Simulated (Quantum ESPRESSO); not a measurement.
**Core-hole calculation of the O K edge in TiO2 (Rutile, P4_2/mnm)**

What does one-electron theory with a core hole give for the O K edge of TiO2 (Rutile, P4_2/mnm)?

Program: Quantum ESPRESSO 7.5. Level of theory: X-ray absorption near-edge structure, plane-wave PAW PBE, one-electron final states by a Lanczos continued fraction. Results are calculated unless marked as measured.

## 1. The structure

Symmetry: P4_2/mnm, No. 136, tetragonal system. The conventional cell has a = 4.592 Å, b = 4.592 Å, c = 2.957 Å, α = 90.00°, β = 90.00°, γ = 90.00°. Nearest to Ti lie 6 O at 1.95 to 1.98 Å. Nearest to O lie 3 Ti at 1.95 to 1.98 Å. Farther neighbours and most contacts between anions are not listed.

## 2. The field without a hole

The ground state comes first: it tells whether the system has a gap, which decides how the excited electron is treated.

File scf.in:

```
&control
   calculation='scf', prefix='x', pseudo_dir='../pp', outdir='tmp', tprnfor=.true.
/
&system
   ibrav=0, nat=6, ntyp=3, nbnd=29
   ecutwfc=52, ecutrho=560
   occupations='smearing', smearing='mv', degauss=0.015
/
&electrons
   conv_thr=6.0e-08, electron_maxstep=120
   mixing_beta=0.5
/
ATOMIC_SPECIES
Ti 1.0 Ti.pbe-spn-kjpaw.UPF
Oa 1.0 O.pbe-n-kjpaw.UPF
O 1.0 O.pbe-n-kjpaw.UPF
CELL_PARAMETERS angstrom
  4.59220000 0.00000000 0.00000000
  0.00000000 4.59220000 0.00000000
  0.00000000 0.00000000 2.95740000
ATOMIC_POSITIONS crystal
Ti   0.50000000 0.50000000 0.50000000
Ti   0.00000000 0.00000000 0.00000000
Oa   0.80496000 0.19504000 0.50000000
O    0.69504000 0.69504000 0.00000000
O    0.19504000 0.80496000 0.50000000
O    0.30496000 0.30496000 0.00000000
K_POINTS automatic
6 6 9 0 0 0
```

File Ti.pbe-spn-kjpaw.ld1.in:

```
&input
   title='Ti', zed=22., rel=1, iswitch=3, dft='PBE',
   config='[Ar] 4s2 4p0 3d2'
/
&inputp
   file_pseudopw='Ti.pbe-spn-kjpaw.UPF', author='',
   lpaw=.true.,
   pseudotype=3,
   lloc=-1,
   rcloc=1.6,
   which_augfun='PSQ',
   rmatch_augfun_nc=.true.,
   nlcc=.true.,
   new_core_ps=.true.,
   rcore=0.8,
   tm=.true.,
   lgipaw_reconstruction=.true., use_paw_as_gipaw=.true.
/
6
3S  1  0  2.00  0.00  0.85  1.30  0.0
4S  2  0  2.00  0.00  0.85  1.30  0.0
3P  2  1  6.00  0.00  0.80  1.60  0.0
4P  3  1  0.00  4.00  0.80  1.60  0.0
3D  3  2  2.00  0.00  0.80  1.50  0.0
3D  3  2  0.00  0.05  0.80  1.50  0.0
```

File O.pbe-n-kjpaw.ld1.in:

```
&input
   title='O', zed=8., rel=1, iswitch=3, dft='PBE',
   config='[He] 2s2 2p4'
/
&inputp
   file_pseudopw='O.pbe-n-kjpaw.UPF', author='',
   lpaw=.true.,
   pseudotype=3,
   lloc=-1,
   rcloc=1.1,
   which_augfun='PSQ',
   rmatch_augfun_nc=.true.,
   nlcc=.true.,
   new_core_ps=.true.,
   rcore=0.7,
   tm=.true.,
   lgipaw_reconstruction=.true., use_paw_as_gipaw=.true.
/
4
2S  1  0  2.00  0.00  1.00  1.30  0.0
2S  1  0  0.00  1.00  1.00  1.30  0.0
2P  2  1  4.00  0.00  0.90  1.35  0.0
2P  2  1  0.00  0.05  0.90  1.35  0.0
```

Launch:

```sh
> OMP_NUM_THREADS=1 mpirun --oversubscribe --bind-to none -np 8 pw.x -nk 8 -in scf.in > scf.out
```

The log of the run:

```text
     [... banner and references ...]
using ibrav=0 with symmetry is DISCOURAGED, use correct ibrav instead

     G-vector sticks info
     --------------------

     Using Slab Decomposition

     bravais-lattice index     =            0
     lattice parameter (alat)  =       8.6780  a.u.
     unit-cell volume          =     420.8703 (a.u.)^3
     number of atoms/cell      =            6
     number of atomic types    =            3
     number of electrons       =        48.00
     number of Kohn-Sham states=           29
     kinetic-energy cutoff     =      52.0000  Ry
     charge density cutoff     =     560.0000  Ry
     scf convergence threshold =      6.0E-08
     mixing beta               =       0.5000
     number of iterations used =            8  plain     mixing
     Exchange-correlation= SLA  PW   PBX  PBC
                           (   1   4   3   4   0   0   0)

     celldm(1)=   8.678000  celldm(2)=   0.000000  celldm(3)=   0.000000
     celldm(4)=   0.000000  celldm(5)=   0.000000  celldm(6)=   0.000000

     crystal axes: (cart. coord. in units of alat)
               a(1) = (   1.000000   0.000000   0.000000 )
               a(2) = (   0.000000   1.000000   0.000000 )
               a(3) = (   0.000000   0.000000   0.644005 )

     reciprocal axes: (cart. coord. in units 2 pi/alat)
               b(1) = (  1.000000  0.000000  0.000000 )
               b(2) = (  0.000000  1.000000  0.000000 )
               b(3) = (  0.000000  0.000000  1.552783 )

     PseudoPot. #1 for Ti:     Pseudo is Projector augmented-wave + core cor, Zval = 12.0

     ../pp/O.pbe-n-kjpaw.UPF
     Pseudo is Projector augmented-wave + core cor, Zval =  6.0
     Shape of augmentation charge: PSQ
     Using radial grid of 1095 points,  4 beta functions with:
                l(1) =   0
                l(2) =   0
                l(3) =   1
                l(4) =   1
     Q(r) pseudized with 0 coefficients

     ../pp/O.pbe-n-kjpaw.UPF
     Pseudo is Projector augmented-wave + core cor, Zval =  6.0
     Shape of augmentation charge: PSQ
     Using radial grid of 1095 points,  4 beta functions with:
                l(1) =   0
                l(2) =   0
                l(3) =   1
                l(4) =   1
     Q(r) pseudized with 0 coefficients

     atomic species   valence    mass     pseudopotential
     Ti               12.00     1.00000     Ti( 1.00)
     Oa                6.00     1.00000     O ( 1.00)
     O                 6.00     1.00000     O ( 1.00)

      4 Sym. Ops. (no inversion) found

   Cartesian axes

     site n.     atom                  positions (alat units)
         1        Ti     tau(   1) = (   0.5000000   0.5000000   0.3220025  )
         2        Ti     tau(   2) = (   0.0000000   0.0000000   0.0000000  )
         3        Oa     tau(   3) = (   0.8049600   0.1950400   0.3220025  )
         4        O      tau(   4) = (   0.6950400   0.6950400   0.0000000  )
         5        O      tau(   5) = (   0.1950400   0.8049600   0.3220025  )
         6        O      tau(   6) = (   0.3049600   0.3049600   0.0000000  )

     number of k points=    65  Marzari-Vanderbilt smearing, width (Ry)=  0.0150
                       cart. coord. in units 2pi/alat
        k(    1) = (   0.0000000   0.0000000   0.0000000), wk =   0.0061728
        k(    2) = (   0.0000000   0.0000000   0.1725314), wk =   0.0123457
        k(    3) = (   0.0000000   0.0000000   0.3450629), wk =   0.0123457
        k(    4) = (   0.0000000   0.0000000   0.5175943), wk =   0.0123457
        k(    5) = (   0.0000000   0.0000000   0.6901257), wk =   0.0123457
[...]
k(   63) = (   0.3333333  -0.3333333   0.3450629), wk =   0.0246914
        k(   64) = (   0.3333333  -0.3333333   0.5175943), wk =   0.0246914
        k(   65) = (   0.3333333  -0.3333333   0.6901257), wk =   0.0246914

     Dense  grid:    94079 G-vectors     FFT dimensions: (  72,  72,  45)

[...]
Davidson diagonalization with overlap
     ethr =  1.40E-09,  avg # of iterations =  1.5

     total energy              =    -534.80306750 Ry
     estimated scf accuracy    <       0.00000031 Ry

     iteration # 22     ecut=    52.00 Ry     beta= 0.50
     Davidson diagonalization with overlap
     ethr =  6.38E-10,  avg # of iterations =  6.0

     End of self-consistent calculation

          k = 0.0000 0.0000 0.0000 (  2629 PWs)   bands (ev):

   -47.7110 -47.6936 -24.0373 -24.0372 -23.8698 -23.8698 -23.8274 -23.7934
    -9.0613  -7.8944  -7.1337  -7.1336   3.3820   3.7962   4.2357   5.3194
     5.3194   6.6224   6.6224   7.1915   8.4659   8.7204   8.7204   9.1557
    11.0520  11.3603  11.5849  11.6770  11.6770

          k = 0.0000 0.0000 0.1725 (  2653 PWs)   bands (ev):

   -47.7058 -47.6894 -24.0234 -24.0234 -23.8814 -23.8676 -23.8676 -23.8497
    -8.9306  -7.8191  -7.1967  -7.1966   3.5633   3.9334   4.3779   5.1848
[...]
11.3557  11.4764  11.5025  11.8382  11.8383

          k = 0.0000 0.0000 0.3451 (  2653 PWs)   bands (ev):

[...]
11.3999  11.6824  11.8858  12.2111  12.2111

          k = 0.0000 0.0000 0.5176 (  2669 PWs)   bands (ev):

[...]
11.5238  11.9033  12.3232  12.5957  12.5958

          k = 0.0000 0.0000 0.6901 (  2628 PWs)   bands (ev):

[...]
11.8980  12.1935  12.4035  12.4415  12.8251

[...]
k = 0.0000-0.5000 0.0000 (  2668 PWs)   bands (ev):

[...]
k = 0.0000-0.5000 0.1725 (  2652 PWs)   bands (ev):

[...]
k = 0.0000-0.5000 0.3451 (  2658 PWs)   bands (ev):

[...]
k = 0.0000-0.5000 0.5176 (  2676 PWs)   bands (ev):

[...]
k = 0.0000-0.5000 0.6901 (  2668 PWs)   bands (ev):

[...]
k = 0.3333 0.3333 0.3451 (  2672 PWs)   bands (ev):

[...]
k = 0.3333 0.3333 0.5176 (  2664 PWs)   bands (ev):

[...]
k = 0.3333 0.3333 0.6901 (  2659 PWs)   bands (ev):

[...]
k =-0.5000-0.5000 0.0000 (  2668 PWs)   bands (ev):

[...]
k =-0.5000-0.5000 0.1725 (  2688 PWs)   bands (ev):

[...]
k =-0.5000-0.5000 0.3451 (  2680 PWs)   bands (ev):

[...]
k =-0.5000-0.5000 0.5176 (  2636 PWs)   bands (ev):

[...]
k =-0.5000-0.5000 0.6901 (  2668 PWs)   bands (ev):

[...]
k = 0.3333-0.3333 0.3451 (  2672 PWs)   bands (ev):

[...]
11.7129  11.7237  12.0551  12.2794  12.5249

          k = 0.3333-0.3333 0.5176 (  2664 PWs)   bands (ev):

[...]
11.4571  12.0792  12.2311  12.2462  12.4136

          k = 0.3333-0.3333 0.6901 (  2659 PWs)   bands (ev):

   -47.6630 -47.6622 -24.2590 -24.2522 -23.9037 -23.8910 -23.8731 -23.8700
    -7.9348  -7.7208  -7.5237  -7.2961   4.1482   4.5687   4.7664   4.9405
     5.3520   6.0767   6.4951   6.5793   7.4996   7.7924   8.0603   8.3615
    11.2769  11.9086  12.3151  12.3446  12.4362

     the Fermi energy is    10.0480 ev

!    total energy              =    -534.80306759 Ry
     total all-electron energy =     -4018.036449 Ry
     estimated scf accuracy    <       0.00000002 Ry
     smearing contrib. (-TS)   =       0.00000000 Ry
     internal energy E=F+TS    =    -534.80306759 Ry

     The total energy is F=E-TS. E is the sum of the following terms:
     one-electron contribution =    -120.53127266 Ry
     hartree contribution      =      86.09767864 Ry
     xc contribution           =     -66.93671415 Ry
     ewald contribution        =    -264.38159320 Ry
     one-center paw contrib.   =    -169.05116622 Ry

     convergence has been achieved in  22 iterations

     Forces acting on atoms (cartesian axes, Ry/au):

     atom    1 type  1   force =     0.00000309   -0.00000309    0.00000000
     atom    2 type  1   force =    -0.00000368    0.00000368    0.00000000
     atom    3 type  2   force =    -0.00363074    0.00363074    0.00000000
     atom    4 type  3   force =     0.00363017    0.00362864    0.00000000
     atom    5 type  3   force =     0.00362980   -0.00362980    0.00000000
     atom    6 type  3   force =    -0.00362864   -0.00363017    0.00000000

     Total force =     0.010267     Total SCF correction =     0.000063

     XML data file, charge density, pseudopotentials, collected wavefunctions

=------------------------------------------------------------------------------=
   JOB DONE.
=------------------------------------------------------------------------------=
```

The job ended after 27 s (8 MPI ranks of Arm Neoverse V2, shared host; peak memory 0.14 GiB).

Absorbing atoms carry a label of their own (element plus a letter or digit), as the spectrum program needs them as separate species.

The mesh shows a gap of 1.90 eV, so the hole is first treated in a charged cell, without the excited electron.

## 3. Spectrum without a core hole, O atom 3

This cheap baseline ignores the attraction of the hole: it shows the absorber's empty states as they are in the ground state.

The absorber has 2 Ti at 1.95 Å and 1 Ti at 1.98 Å (distorted trigonal planar, site symmetry m2m).

File xspectra.in:

```
&input_xspectra
   calculation='xanes_dipole', edge='K'
   prefix='x', outdir='tmp', xiabs=2, xe0=10.1038
   xonly_plot=.false., x_save_file='xanes.sav'
   xniter=3000, xcheck_conv=20, xerror=0.005
   xcoordcrys=.false., xepsilon(1)=1, xepsilon(2)=0, xepsilon(3)=0
/
&plot
   xnepoint=413, xemin=-10, xemax=45, terminator=.true., cut_occ_states=.true.
   xgamma=0.4
/
&pseudos
   filecore='../O.wfc'
/
&cut_occ
   cut_desmooth=0.1, cut_stepl=0.05, cut_stepu=0.05, cut_ierror=1e-5
/
5 5 8 0 0 0
```

Launch:

```sh
> OMP_NUM_THREADS=1 mpirun --oversubscribe --bind-to none -np 8 xspectra.x -nk 8 -in xspectra.in > xspectra.out
```

The log of the run:

```text
     [... banner and references ...]
Reading input_file

     calculation: xanes_dipole

     xepsilon  [cartesian coordinates]:   1.000000   0.000000   0.000000

     xonly_plot: FALSE
        => complete calculation: Lanczos + spectrum plot

     filecore (core-wavefunction file): ../O.wfc

     main plot parameters:
        cut_occ_states: TRUE
        gamma_mode:  constant
        -> using xgamma [eV]:  0.40
        xemin [eV]: -10.00
        xemax [eV]:  45.00
        xnepoint:  413
        xe0 [eV]:  10.103800 (energy zero read in input file)

[...]
Results of STEP 1 successfully written in x_save_file
     x_save_file name:
     ->  xanes.sav
     x_save_file version:  2

     ... End STEP 1 ...

     ... Begin STEP 2 ...

     The spectrum is calculated using the following parameters:
        xe0 [eV]:   10.1038
        the occupied states are elimintate from the spectrum
        xemin [eV]: -10.00
        xemax [eV]:  45.00
        xnepoint:  413
        constant broadening parameter [eV]:    0.400
        Core level energy [eV]:  -543.1
         (from electron binding energy of neutral atoms in X-ray data booklet)

     Cross-section successfully written in xanes.dat

     ... End STEP 2 ...

                                END JOB XSpectra
```

It took 27 s on 8 MPI ranks; peak memory 0.11 GiB.

The O K spectrum, O atom 3, no core hole (energy from the lowest empty level; intensity scaled to a mean of 1 over the first 20 eV; the points at xe0, where the cut of filled states can leave a spike, are interpolated; polarised curves are means over the symmetry-equivalent atoms):

```csv
E (eV),isotropic,ε ⊥ c,ε ∥ c
-2.0,0.07,0.08,0.06
-1.0,0.14,0.15,0.11
0.0,0.44,0.49,0.35
1.0,1.52,1.67,1.22
2.0,1.45,1.88,0.58
3.0,0.80,0.72,0.97
4.0,1.61,1.28,2.28
5.0,1.74,1.74,1.74
6.0,0.41,0.42,0.37
7.0,0.26,0.26,0.26
8.0,0.40,0.40,0.39
9.0,0.69,0.70,0.66
10.0,0.94,0.93,0.95
11.0,0.78,0.73,0.89
12.0,1.07,0.96,1.30
13.0,1.52,1.36,1.84
14.0,1.49,1.37,1.73
15.0,1.10,1.10,1.08
16.0,1.68,1.95,1.16
17.0,0.97,1.11,0.71
18.0,0.60,0.67,0.47
19.0,0.39,0.41,0.34
20.0,0.40,0.37,0.45
21.0,0.57,0.46,0.78
22.0,0.53,0.48,0.63
23.0,0.62,0.70,0.47
24.0,0.86,1.04,0.50
25.0,0.69,0.74,0.57
26.0,0.61,0.67,0.49
27.0,0.66,0.78,0.43
28.0,0.42,0.41,0.44
29.0,0.38,0.35,0.44
30.0,0.49,0.43,0.61
31.0,0.52,0.47,0.63
32.0,0.42,0.38,0.49
```

Main maxima below 24 eV (height): 1.5 eV (1.71), 4.5 eV (2.12), 10.1 eV (0.94), 13.5 eV (1.70) and 16.2 eV (1.77). A K edge sees empty p states; the first features are O p mixed into the empty d states of the Ti neighbours, and the broad ones above probably into the cations' higher empty bands. Ti is d⁰ and octahedral here, so the pair, 3.1 eV apart, is its t₂g and e_g bands.

## 4. Another broadening

The final state's lifetime shortens with energy, so measured features broaden above the edge; the saved Lanczos coefficients are redrawn with a width that grows.

File xspectra_plot.in:

```
&input_xspectra
   calculation='xanes_dipole', edge='K'
   prefix='x', outdir='tmp', xiabs=2, xe0=10.1038
   xonly_plot=.true., x_save_file='xanes.sav'
   xniter=3000, xcheck_conv=20, xerror=0.005
   xcoordcrys=.false., xepsilon(1)=1, xepsilon(2)=0, xepsilon(3)=0
/
&plot
   xnepoint=413, xemin=-10, xemax=45, terminator=.true., cut_occ_states=.true.
   gamma_mode='variable', gamma_energy(1)=4, gamma_energy(2)=25, gamma_value(1)=0.3, gamma_value(2)=2.5
/
&pseudos
   filecore='../O.wfc'
/
&cut_occ
   cut_desmooth=0.1, cut_stepl=0.05, cut_stepu=0.05, cut_ierror=1e-5
/
5 5 8 0 0 0
```

Launch:

```sh
> OMP_NUM_THREADS=1 xspectra.x -in xspectra_plot.in > xspectra_plot.out
```

The log of the run:

```text
     [... banner and references ...]
Reading input_file
     -------------------------------------------------------------------------

     calculation: xanes_dipole

     xonly_plot: TRUE
        => only the spectrum plot

     main plot parameters:
        cut_occ_states: TRUE
        gamma_mode:  variable
        -> first, constant up to point ( 4.00, 0.30) [eV]
        -> then, linear up to point (25.00, 2.50) [eV]
        -> finally, constant up to xemax
        xemin [eV]: -10.00
        xemax [eV]:  45.00
        xnepoint:  413
[...]
xemin [eV]: -10.00
        xemax [eV]:  45.00
        xnepoint:  413
        energy-dependent broadening parameter:
         -> first, constant up to point ( 4.00, 0.30) [eV]
         -> then, linear up to point (25.00, 2.50) [eV]
         -> finally, constant up to xemax
        Core level energy [eV]:  -543.1
         (from electron binding energy of neutral atoms in X-ray data booklet)

     Cross-section successfully written in xanes.dat

     -------------------------------------------------------------------------
                                END JOB XSpectra
     -------------------------------------------------------------------------
[key lines of the parts left out:]
Fermi level [eV]:   9.1557
```

The job ended after 4.7 s (1 MPI rank; peak memory 0.05 GiB).

With a Lorentzian half width 0.3 eV up to 4 eV, rising linearly to 2.5 eV at 25 eV (counted from xe0, 0.9 eV below the zero used here), the maxima are 1.3 eV (1.89), 4.5 eV (2.05), 13.5 eV (1.26) and 23.9 eV (0.65).

## 5. Supercell without a hole, the energy reference

The photon energy needs a difference of total energies, so the cell and mesh of the coming hole run are first run without a hole.

File scf.in:

```
&control
   calculation='scf', prefix='x', pseudo_dir='../pp', outdir='tmp', tprnfor=.true.
/
&system
   ibrav=0, nat=12, ntyp=2, nbnd=52
   ecutwfc=52, ecutrho=560
   occupations='fixed'
/
&electrons
   conv_thr=1.2e-07, electron_maxstep=120
   mixing_beta=0.5
/
ATOMIC_SPECIES
Ti 1.0 Ti.pbe-spn-kjpaw.UPF
O 1.0 O.pbe-n-kjpaw.UPF
CELL_PARAMETERS angstrom
  4.59220000 0.00000000 2.95740000
  0.00000000 4.59220000 2.95740000
  -4.59220000 0.00000000 2.95740000
ATOMIC_POSITIONS crystal
Ti   0.25000000 0.50000000 0.75000000
Ti   0.75000000 0.50000000 0.25000000
Ti   0.00000000 0.00000000 0.00000000
Ti   0.50000000 0.00000000 0.50000000
O    0.55496000 0.19504000 0.75000000
O    0.05496000 0.19504000 0.25000000
O    0.00000000 0.69504000 0.30496000
O    0.50000000 0.69504000 0.80496000
O    0.94504000 0.80496000 0.75000000
O    0.44504000 0.80496000 0.25000000
O    0.00000000 0.30496000 0.69504000
O    0.50000000 0.30496000 0.19504000
K_POINTS automatic
4 4 4 0 0 0
```

Launch:

```sh
> OMP_NUM_THREADS=1 mpirun --oversubscribe --bind-to none -np 8 pw.x -nk 8 -in scf.in > scf.out
```

The log of the run:

```text
     [... banner and references ...]
[banner, memory and clock lines left out]
Found identity + (  0.5000  0.0000  0.5000) symmetry
     This is a supercell, fractional translations are disabled
     using ibrav=0 with symmetry is DISCOURAGED, use correct ibrav instead

     G-vector sticks info

     bravais-lattice index     =            0
     lattice parameter (alat)  =      10.3219  a.u.
     unit-cell volume          =     841.7406 (a.u.)^3
     number of atoms/cell      =           12
[...]
Forces acting on atoms (cartesian axes, Ry/au):

     atom    1 type  1   force =     0.00000000    0.00000000    0.00006033
     atom    2 type  1   force =    -0.00000000    0.00000000   -0.00006033
     atom    3 type  1   force =     0.00000000    0.00000000    0.00000000
[...]
atom   11 type  2   force =    -0.00359383   -0.00359383    0.00000000
     atom   12 type  2   force =    -0.00356806   -0.00356806    0.00000000

     Total force =     0.014372     Total SCF correction =     0.000426

     XML data file, charge density, pseudopotentials, collected wavefunctions
[key lines of the parts left out:]
!    total energy              =   -1069.60600869 Ry
convergence has been achieved in  18 iterations
```

Run time: 52 s. Hardware: 8 MPI ranks; peak memory 0.24 GiB.

Reference energy: -109336.340 eV with the cores included.

(Continued in part 2 of 4.)

[Banner, clock and machine lines of the logs are left out without a mark of their own.]

[Logs are printed without paths, hosts, clocks, repeated set-up lines and the standing remarks that a program may print on its own settings, such as how far it seeks lower states.]

[Hosts, paths, dates, database ids (printed as entryN), source tags and the programs' standing remarks are cut or masked in the printed files.]

[Lists of maxima count a maximum above −3 eV only where it reaches 4 % of the highest in the window and stands out from its surroundings by 2 % of it (1.5 % where it reaches 55 %); shoulders and weaker maxima are passed over, and of the rest the first, up to two pre-edge ones and the few strongest are named.]
